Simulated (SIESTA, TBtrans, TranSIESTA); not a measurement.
# Transport through 11 atomic layers of GaSb(001), Sb-terminated, between Mo(100) leads (relaxed at zero bias, lead layers held)

Which level of theory is enough for the transmission of 11 atomic layers of GaSb(001), Sb-terminated, between Mo(100) leads (relaxed at zero bias, lead layers held)? The current runs along the third cell vector; the first and last atoms are layers of the leads.

Main program and level: SIESTA 5.4.2, TranSIESTA 5.4.2 and TBtrans 5.4.2; PBE, numerical atomic orbitals (DZP), PseudoDojo norm-conserving files converted to PSML; other levels are named step by step, in the first sound run; inputs show where later runs differ.

**1. The structure**

The cell holds 37 atoms: 26 Mo, 6 Sb and 5 Ga. Its edges and angles: a = 4.469 Å, b = 4.469 Å, c = 38.319 Å, α = 90.0°, β = 90.0°, γ = 90.0°. Regions: left electrode layer, 8 atoms (8 Mo); scattering region, 21 atoms (10 Mo, 6 Sb and 5 Ga); right electrode layer, 8 atoms (8 Mo). The structure's axis is c.

**2. Relaxation with the leads held**

Contact distances set the coupling to the leads, so they are relaxed before any transport step; the lead layers are held so that they stay copies of the electrode cell.

File RELAX.fdf:

```
SystemLabel RELAX
NumberOfAtoms 37
NumberOfSpecies 3
%block ChemicalSpeciesLabel
  1 42 Mo
  2 51 Sb
  3 31 Ga
%endblock ChemicalSpeciesLabel
LatticeConstant 1.0 Ang
%block LatticeVectors
  4.468915 0.000000 0.000000
  0.000000 4.468915 0.000000
  0.000000 0.000000 38.318510
%endblock LatticeVectors
AtomicCoordinatesFormat Ang
%block AtomicCoordinatesAndAtomicSpecies
  0.000000 0.000000 0.790000 1
  2.234457 2.234457 0.790000 1
  2.234457 0.000000 2.370000 1
  0.000000 2.234457 2.370000 1
  0.000000 0.000000 3.950000 1
  2.234457 2.234457 3.950000 1
  2.234457 0.000000 5.530000 1
  0.000000 2.234457 5.530000 1
  0.000000 0.000000 7.110000 1
  2.234457 2.234457 7.110000 1
  2.234457 0.000000 8.690000 1
  0.000000 2.234457 8.690000 1
  0.000000 0.000000 10.706755 2
  2.234457 0.000000 12.239255 3
  2.234457 2.234457 13.771755 2
  0.000000 2.234457 15.304255 3
  0.000000 0.000000 16.836755 2
  2.234457 0.000000 18.369255 3
  2.234457 2.234457 19.901755 2
  0.000000 2.234457 21.434255 3
  0.000000 0.000000 22.966755 2
  2.234457 0.000000 24.499255 3
  2.234457 2.234457 26.031755 2
  2.234457 0.000000 28.048510 1
  0.000000 2.234457 28.048510 1
  0.000000 0.000000 29.628510 1
  2.234457 2.234457 29.628510 1
  2.234457 0.000000 31.208510 1
  0.000000 2.234457 31.208510 1
  0.000000 0.000000 32.788510 1
  2.234457 2.234457 32.788510 1
  2.234457 0.000000 34.368510 1
  0.000000 2.234457 34.368510 1
  0.000000 0.000000 35.948510 1
  2.234457 2.234457 35.948510 1
  2.234457 0.000000 37.528510 1
  0.000000 2.234457 37.528510 1
%endblock AtomicCoordinatesAndAtomicSpecies
XC.Functional GGA
XC.Authors PBE
PAO.BasisSize DZP
PAO.EnergyShift 0.01 Ry
PAO.SplitNorm 0.15
Mesh.Cutoff 250 Ry
ElectronicTemperature 800 K
Spin non-polarized
MaxSCFIterations 70
SCF.MustConverge true
SCF.DM.Tolerance 0.001
SCF.H.Tolerance 0.01 eV
SCF.Mixer.Method Pulay
SCF.Mixer.Weight 0.05
SCF.Mixer.History 10
WriteMullikenPop 1
%block kgrid.MonkhorstPack
  4 0 0 0.0
  0 4 0 0.0
  0 0 1 0.0
%endblock kgrid.MonkhorstPack
Diag.ParallelOverK true
MD.TypeOfRun Broyden
MD.Steps 16
MD.MaxForceTol 0.08 eV/Ang
MD.MaxDispl 0.15 Ang
Geometry.Must.Converge false
WriteForces true
WriteMDXmol true
%block Geometry.Constraints
  atom [1 -- 8]
  atom [30 -- 37]
%endblock Geometry.Constraints
```

Launch:

```bash
> OMP_NUM_THREADS=1 mpirun -n 4 siesta RELAX.fdf > relax.out
```

The program printed:

```text
[set-up: chosen lines alone; mixer, timer, moment and ruler lines and repeats of a warning are left out throughout]
                           *  WELCOME TO SIESTA  *
reinit: Reading from file RELAX.fdf
reinit: System Label: RELAX
Semicore shell(s) with  8 electrons included in the valence for Mo
Semicore shell(s) with 10 electrons included in the valence for Sb
Semicore shell(s) with 10 electrons included in the valence for Ga
%block PAO.Basis                 # Define Basis set
# WARNING: This information might be incomplete!
Mo                    5                    # Species label, number of l-shells
 n=4   0   1                         # n, l, Nzeta
   2.931
   1.000
 n=5   0   2                         # n, l, Nzeta
   7.780      5.825
   1.000      1.000
 n=4   1   1                         # n, l, Nzeta
   3.346
   1.000
 n=5   1   1                         # n, l, Nzeta
   7.780
   1.000
 n=4   2   2                         # n, l, Nzeta
   5.681      3.889
   1.000      1.000
Sb                    4                    # Species label, number of l-shells
 n=5   0   2                         # n, l, Nzeta
   5.307      3.824
   1.000      1.000
 n=5   1   2                         # n, l, Nzeta
   6.817      4.987
   1.000      1.000
 n=4   2   1                         # n, l, Nzeta
   3.101
   1.000
 n=5   2   1                         # n, l, Nzeta
   6.817
   1.000
Ga                    4                    # Species label, number of l-shells
 n=4   0   2                         # n, l, Nzeta
   5.761      4.135
   1.000      1.000
 n=4   1   2                         # n, l, Nzeta
   7.969      5.866
   1.000      1.000
 n=3   2   1                         # n, l, Nzeta
   3.094
   1.000
 n=4   2   1                         # n, l, Nzeta
   7.969
   1.000
%endblock PAO.Basis
siesta: System type = bulk
initatomlists: Number of atoms, orbitals, and projectors:     37   692   666
redata: Spin configuration                          = none
redata: Mesh Cutoff                                 =   250.0000 Ry
redata: Max. number of SCF Iter                     =       70
Total number of electrons:   519.000000
siesta: k-grid: Number of k-points = 11
  [ 1 -- 8 ]
  [ 30 -- 37 ]
                        Begin Broyden opt. move =      0
Attempting to read DM from file... Failed...
InitMesh: MESH = 48 x 48 x 384 = 884736
InitMesh: Mesh cutoff (required, used) =   250.000   277.554 Ry
[...]
iscf     Eharris(eV)        E_KS(eV)     FreeEng(eV)     dDmax    Ef(eV) dHmax(eV)
   scf:    1   -74203.873791   -74724.867350   -74725.177472  0.953777 -2.274865 80.436697
   scf:    2   -39857.633749   -64065.114853   -64065.636271  1.217468 -3.539362672.748902
   scf:    3   -73062.313744   -74830.912286   -74831.165625  1.293553 -2.661468 65.521604
   scf:    4   -74935.709685   -74896.921968   -74897.220623  0.091642 -2.635457 32.969929
   scf:    5   -74930.802233   -74922.155120   -74922.447963  0.115875 -2.838138  7.102925
   scf:    6   -74937.662547   -74932.000740   -74932.277078  0.152228 -3.198242  8.350543
   scf:    7   -74933.070083   -74933.072913   -74933.350047  0.026495 -3.240052  7.593310
   scf:    8   -74941.239230   -74938.493415   -74938.820648  0.190966 -3.561567  9.119238
   scf:    9   -74941.518577   -74940.846466   -74941.191944  0.040459 -3.581573  2.932259
   scf:   10   -74935.490839   -74939.250370   -74939.614486  0.029362 -3.558496  8.086195
   scf:   11   -74941.648222   -74940.764815   -74941.124552  0.015067 -3.575578  3.089667
   scf:   12   -74939.387875   -74940.744899   -74941.096724  0.017310 -3.592217  3.802834
[... 123 or more further cycles, with the geometry moves between them ...]
   scf:   12   -74941.862786   -74941.862791   -74942.169466  0.000186 -3.580557  0.004915
SCF Convergence by DM+H criterion
max |DM_out - DM_in|         :     0.0001861495
max |H_out - H_in|      (eV) :     0.0049149864
SCF cycle converged after 12 iterations
[...]
siesta: E_KS(eV) =           -74941.8628
[...]
Max    0.085677    constrained
[...]
Begin Broyden opt. move =     11
[...]
InitMesh: MESH = 48 x 48 x 384 = 884736
InitMesh: Mesh cutoff (required, used) =   250.000   277.554 Ry
[...]
iscf     Eharris(eV)        E_KS(eV)     FreeEng(eV)     dDmax    Ef(eV) dHmax(eV)
   scf:    1   -74939.311204   -74941.114563   -74941.429119  0.015738 -3.539236  3.415047
   scf:    2   -59831.605306   -69919.704660   -69920.302695  1.452574 -3.944295386.263060
   scf:    3   -75026.329560   -74941.607911   -74941.911443  1.446739 -3.584797  3.280550
   scf:    4   -74938.014560   -74940.859854   -74941.164963  0.016158 -3.585811  6.374541
   scf:    5   -74941.857167   -74941.864162   -74942.169104  0.011182 -3.581667  0.235097
   scf:    6   -74941.865761   -74941.866130   -74942.171273  0.000936 -3.581365  0.151822
   scf:    7   -74941.866155   -74941.866617   -74942.171981  0.000595 -3.580797  0.073279
   scf:    8   -74941.866729   -74941.866693   -74942.172094  0.000252 -3.580658  0.043258
   scf:    9   -74941.866835   -74941.866862   -74942.172170  0.000247 -3.581067  0.029525
   scf:   10   -74941.866863   -74941.866867   -74942.172205  0.000082 -3.580920  0.015045
   scf:   11   -74941.866793   -74941.866844   -74942.172222  0.000143 -3.580691  0.007750
SCF Convergence by DM+H criterion
max |DM_out - DM_in|         :     0.0001427848
max |H_out - H_in|      (eV) :     0.0077503419
SCF cycle converged after 11 iterations
[...]
siesta: E_KS(eV) =           -74941.8668
[...]
Max    0.059069    constrained
[...]
outcoor: Relaxed atomic coordinates (Ang):
[...]
siesta: Final energy (eV):
siesta:  Band Struct. =  -13660.068390
siesta:       Kinetic =   32868.546763
siesta:       Hartree =  118871.607899
siesta:         Edftu =       0.000000
siesta:       Eso     =       0.000000
siesta:    Ext. field =       0.000000
siesta:         Exch. =  -12914.786910
siesta:         Corr. =    -920.606436
siesta:     Bulk bias =       0.000000
siesta:   Exch.-corr. =  -13835.393346
siesta:  Ion-electron = -272627.049314
siesta:       Ion-ion =   59780.421154
siesta:       Ekinion =       0.000000
siesta: D3 dispersion =       0.000000
siesta:         Total =  -74941.866844
siesta:         Fermi =      -3.580691
[...]
WARNING: BASIS_ENTHALPY and BASIS_HARRIS_ENTHALPY files are deprecated. They will be removed in future releases.
[...]
Job completed
Job completed
```

The job ended after 18 min (4 MPI ranks of Arm Neoverse V2, shared host; peak memory 1.8 GiB).

Relaxation path:

```
step  energy less that of the first step (eV)
   1                                   0.0000
   2                                  -0.1796
   3                                  -0.5709
   4                                  -0.6110
   5                                  -0.6367
   6                                  -0.6766
   7                                  -0.7085
   8                                  -0.7098
   9                                  -0.7275
  10                                  -0.7270
  11                                  -0.7392
```

The atoms that moved most (Å):

```csv
atom,dx,dy,dz,length
Sb13,0.000,0.000,-0.343,0.343
Sb23,0.000,0.000,0.340,0.340
Ga14,0.000,0.000,-0.110,0.110
Ga22,0.000,0.000,0.104,0.104
Mo25,0.000,0.000,0.098,0.098
Mo12,0.000,0.000,-0.096,0.096
Mo24,0.000,0.000,0.086,0.086
Mo11,0.000,0.000,-0.081,0.081
```

The relaxed structure:

```cif
data_structure
_symmetry_space_group_name_H-M 'P 1'
_symmetry_Int_Tables_number 1
_cell_length_a 4.4689
_cell_length_b 4.4689
_cell_length_c 38.3185
_cell_angle_alpha 90.000
_cell_angle_beta 90.000
_cell_angle_gamma 90.000
_cell_volume 765.27
loop_
_atom_site_label
_atom_site_type_symbol
_atom_site_fract_x
_atom_site_fract_y
_atom_site_fract_z
_atom_site_occupancy
Mo1 Mo 0.00000 0.00000 0.02062 1
Mo2 Mo 0.50000 0.50000 0.02062 1
Mo3 Mo 0.50000 0.00000 0.06185 1
Mo4 Mo 0.00000 0.50000 0.06185 1
Mo5 Mo 0.00000 0.00000 0.10308 1
Mo6 Mo 0.50000 0.50000 0.10308 1
Mo7 Mo 0.50000 0.00000 0.14432 1
Mo8 Mo 0.00000 0.50000 0.14432 1
Mo9 Mo 0.00000 0.00000 0.18523 1
Mo10 Mo 0.50000 0.50000 0.18646 1
Mo11 Mo 0.50000 0.00000 0.22468 1
Mo12 Mo 0.00000 0.50000 0.22428 1
Sb13 Sb 0.00000 0.00000 0.27047 1
Ga14 Ga 0.50000 0.00000 0.31653 1
Sb15 Sb 0.50000 0.50000 0.35740 1
Ga16 Ga 0.00000 0.50000 0.39872 1
Sb17 Sb 0.00000 0.00000 0.43914 1
Ga18 Ga 0.50000 0.00000 0.47937 1
Sb19 Sb 0.50000 0.50000 0.51960 1
Ga20 Ga 0.00000 0.50000 0.55999 1
Sb21 Sb 0.00000 0.00000 0.60129 1
Ga22 Ga 0.50000 0.00000 0.64206 1
Sb23 Sb 0.50000 0.50000 0.68822 1
Mo24 Mo 0.50000 0.00000 0.73423 1
Mo25 Mo 0.00000 0.50000 0.73455 1
Mo26 Mo 0.00000 0.00000 0.77240 1
Mo27 Mo 0.50000 0.50000 0.77351 1
Mo28 Mo 0.50000 0.00000 0.81468 1
Mo29 Mo 0.00000 0.50000 0.81451 1
Mo30 Mo 0.00000 0.00000 0.85568 1
Mo31 Mo 0.50000 0.50000 0.85568 1
Mo32 Mo 0.50000 0.00000 0.89692 1
Mo33 Mo 0.00000 0.50000 0.89692 1
Mo34 Mo 0.00000 0.00000 0.93815 1
Mo35 Mo 0.50000 0.50000 0.93815 1
Mo36 Mo 0.50000 0.00000 0.97938 1
Mo37 Mo 0.00000 0.50000 0.97938 1
```

Numbers from this step:

- free energy: -74942.1722 eV
- Fermi energy: -3.581 eV
- orbitals: 692
- largest force component on a free atom: 0.05907 eV/Å
- geometry steps: 12

The path lists 11 of the run's 12 geometries; the energy of the last one is missing from the table. From the first geometry to the last the energy changes by -0.743 eV.

**3. One principal layer of the lead**

This step: PBE, numerical atomic orbitals (DZP), PseudoDojo norm-conserving files converted to PSML; periodic bulk run (SIESTA 5.4.2).

System of this step: principal layer of the lead. The structure is cubic, space group Im-3m (No. 229). Conventional cell: a = 3.160 Å, b = 3.160 Å, c = 3.160 Å, α = 90.00°, β = 90.00°, γ = 90.00°. Nearest to Mo lie 8 Mo at 2.74 Å.

First the electrode alone: a periodic run of one principal layer, saved for the self-energies. Its Fermi level is the reference for all that follows.

File ELEC.fdf:

```
SystemLabel ELEC
NumberOfAtoms 8
NumberOfSpecies 3
%block ChemicalSpeciesLabel
  1 42 Mo
  2 51 Sb
  3 31 Ga
%endblock ChemicalSpeciesLabel
LatticeConstant 1.0 Ang
%block LatticeVectors
  4.468915 0.000000 0.000000
  0.000000 4.468915 0.000000
  0.000000 0.000000 6.320000
%endblock LatticeVectors
AtomicCoordinatesFormat Ang
%block AtomicCoordinatesAndAtomicSpecies
  0.000000 0.000000 0.790000 1
  2.234457 2.234457 0.790000 1
  2.234457 0.000000 2.370000 1
  0.000000 2.234457 2.370000 1
  0.000000 0.000000 3.950000 1
  2.234457 2.234457 3.950000 1
  2.234457 0.000000 5.530000 1
  0.000000 2.234457 5.530000 1
%endblock AtomicCoordinatesAndAtomicSpecies
XC.Functional GGA
XC.Authors PBE
PAO.BasisSize DZP
PAO.EnergyShift 0.01 Ry
PAO.SplitNorm 0.15
Mesh.Cutoff 300 Ry
ElectronicTemperature 300 K
Spin non-polarized
MaxSCFIterations 200
SCF.MustConverge true
SCF.DM.Tolerance 0.0001
SCF.H.Tolerance 0.001 eV
SCF.Mixer.Method Pulay
SCF.Mixer.Weight 0.05
SCF.Mixer.History 10
WriteMullikenPop 1
%block kgrid.MonkhorstPack
  6 0 0 0.0
  0 6 0 0.0
  0 0 16 0.0
%endblock kgrid.MonkhorstPack
Diag.ParallelOverK true
TS.HS.Save true
TS.DE.Save true
```

Launch:

```bash
> OMP_NUM_THREADS=1 mpirun -n 4 siesta ELEC.fdf > dzp.lead.out
```

The program printed:

```text
[set-up: chosen lines alone; mixer, timer, moment and ruler lines and repeats of a warning are left out throughout]
                           *  WELCOME TO SIESTA  *
reinit: Reading from file ELEC.fdf
reinit: System Label: ELEC
Semicore shell(s) with  8 electrons included in the valence for Mo
Semicore shell(s) with 10 electrons included in the valence for Sb
Semicore shell(s) with 10 electrons included in the valence for Ga
%block PAO.Basis                 # Define Basis set
# WARNING: This information might be incomplete!
Mo                    5                    # Species label, number of l-shells
 n=4   0   1                         # n, l, Nzeta
   2.931
   1.000
 n=5   0   2                         # n, l, Nzeta
   7.780      5.825
   1.000      1.000
 n=4   1   1                         # n, l, Nzeta
   3.346
   1.000
 n=5   1   1                         # n, l, Nzeta
   7.780
   1.000
 n=4   2   2                         # n, l, Nzeta
   5.681      3.889
   1.000      1.000
Sb                    4                    # Species label, number of l-shells
 n=5   0   2                         # n, l, Nzeta
   5.307      3.824
   1.000      1.000
 n=5   1   2                         # n, l, Nzeta
   6.817      4.987
   1.000      1.000
 n=4   2   1                         # n, l, Nzeta
   3.101
   1.000
 n=5   2   1                         # n, l, Nzeta
   6.817
   1.000
Ga                    4                    # Species label, number of l-shells
 n=4   0   2                         # n, l, Nzeta
   5.761      4.135
   1.000      1.000
 n=4   1   2                         # n, l, Nzeta
   7.969      5.866
   1.000      1.000
 n=3   2   1                         # n, l, Nzeta
   3.094
   1.000
 n=4   2   1                         # n, l, Nzeta
   7.969
   1.000
%endblock PAO.Basis
siesta: System type = bulk
initatomlists: Number of atoms, orbitals, and projectors:      8   152   144
redata: Spin configuration                          = none
redata: Mesh Cutoff                                 =   300.0000 Ry
redata: Max. number of SCF Iter                     =      200
Total number of electrons:   112.000000
siesta: k-grid: Number of k-points = 312
Attempting to read DM from file... Failed...
InitMesh: MESH = 48 x 48 x 72 = 165888
InitMesh: Mesh cutoff (required, used) =   300.000   318.846 Ry
[...]
iscf     Eharris(eV)        E_KS(eV)     FreeEng(eV)     dDmax    Ef(eV) dHmax(eV)
   scf:    1   -15228.026392   -15282.080019   -15282.086068  0.473146 -1.941998  6.671241
   scf:    2   -15285.446603   -15283.779786   -15283.787186  0.041579 -2.069887  6.099442
   scf:    3   -15297.134639   -15292.533700   -15292.544712  0.371680 -3.377809  0.167185
   scf:    4   -15292.480397   -15292.524088   -15292.534600  0.028680 -3.270029  0.376602
   scf:    5   -15292.563736   -15292.546920   -15292.557836  0.012454 -3.362046  0.092857
   scf:    6   -15292.549168   -15292.548451   -15292.559475  0.004490 -3.390117  0.005574
   scf:    7   -15292.548478   -15292.548469   -15292.559480  0.000588 -3.388213  0.004340
   scf:    8   -15292.548470   -15292.548470   -15292.559481  0.000041 -3.388457  0.003493
   scf:    9   -15292.548469   -15292.548469   -15292.559481  0.000014 -3.388521  0.003238
mix: Pulay -- inversion failed, > SVD [rank/size] 3 / 8
   scf:   10   -15292.548465   -15292.548468   -15292.559484  0.000174 -3.389556  0.000514
   scf:   11   -15292.548468   -15292.548468   -15292.559484  0.000011 -3.389479  0.000284
SCF Convergence by DM+H criterion
max |DM_out - DM_in|         :     0.0000109131
max |H_out - H_in|      (eV) :     0.0002837422
SCF cycle converged after 11 iterations
[...]
siesta: E_KS(eV) =           -15292.5485
[...]
Max    0.000007    constrained
[...]
siesta: Final energy (eV):
siesta:  Band Struct. =   -3197.837389
siesta:       Kinetic =    4821.119728
siesta:       Hartree =    1931.747087
siesta:         Edftu =       0.000000
siesta:       Eso     =       0.000000
siesta:    Ext. field =       0.000000
siesta:         Exch. =   -2067.482586
siesta:         Corr. =    -172.708916
siesta:     Bulk bias =       0.000000
siesta:   Exch.-corr. =   -2240.191502
siesta:  Ion-electron =   -9558.795292
siesta:       Ion-ion =  -10246.428489
siesta:       Ekinion =       0.000000
siesta: D3 dispersion =       0.000000
siesta:         Total =  -15292.548468
siesta:         Fermi =      -3.389479
[...]
WARNING: BASIS_ENTHALPY and BASIS_HARRIS_ENTHALPY files are deprecated. They will be removed in future releases.
[...]
Mulliken Atomic Populations:
Atom #   charge [q] valence [e]  Species
     1     0.000001   13.999999  Mo
     2    -0.000001   14.000001  Mo
     3     0.000000   14.000000  Mo
     4     0.000000   14.000000  Mo
     5     0.000001   13.999999  Mo
     6    -0.000001   14.000001  Mo
     7     0.000000   14.000000  Mo
     8     0.000000   14.000000  Mo
--------------------
 Total     0.000000
[...]
Job completed
Job completed
```

Elapsed: 29 s, on 4 MPI ranks; peak memory 0.93 GiB.

Numbers from this step:

```yaml
free_energy: -15292.5595 eV
fermi_energy: -3.389 eV
orbitals: 152
largest_coupling_past_the_next_principal_layer: 4.31e-7 eV
```

SIESTA lists orbital radii in bohr. The longest on the lead's atoms, 7.78 bohr, is 4.12 Å, so two such orbitals overlap up to 8.23 Å; the nearest atoms of layers two apart are 8.21 Å apart. The projectors of the pseudopotentials let the Hamiltonian reach a little farther than the overlap.

A principal layer may touch only the next one. The stored Hamiltonian's elements past the next layer are 4.3e-7 eV at most, small enough to leave out.

(Part 1 of 4 ends here.)

[Logs are printed without paths, hosts, clocks, repeated set-up lines and the standing remarks that a program may print on its own settings, such as how far it seeks lower states.]

[Hosts, paths, dates, database ids (printed as entryN), source tags and the programs' standing remarks are cut or masked in the printed files.]

[The hand estimate by Mott's formula is printed only where it lies within 25 % of the full integral.]
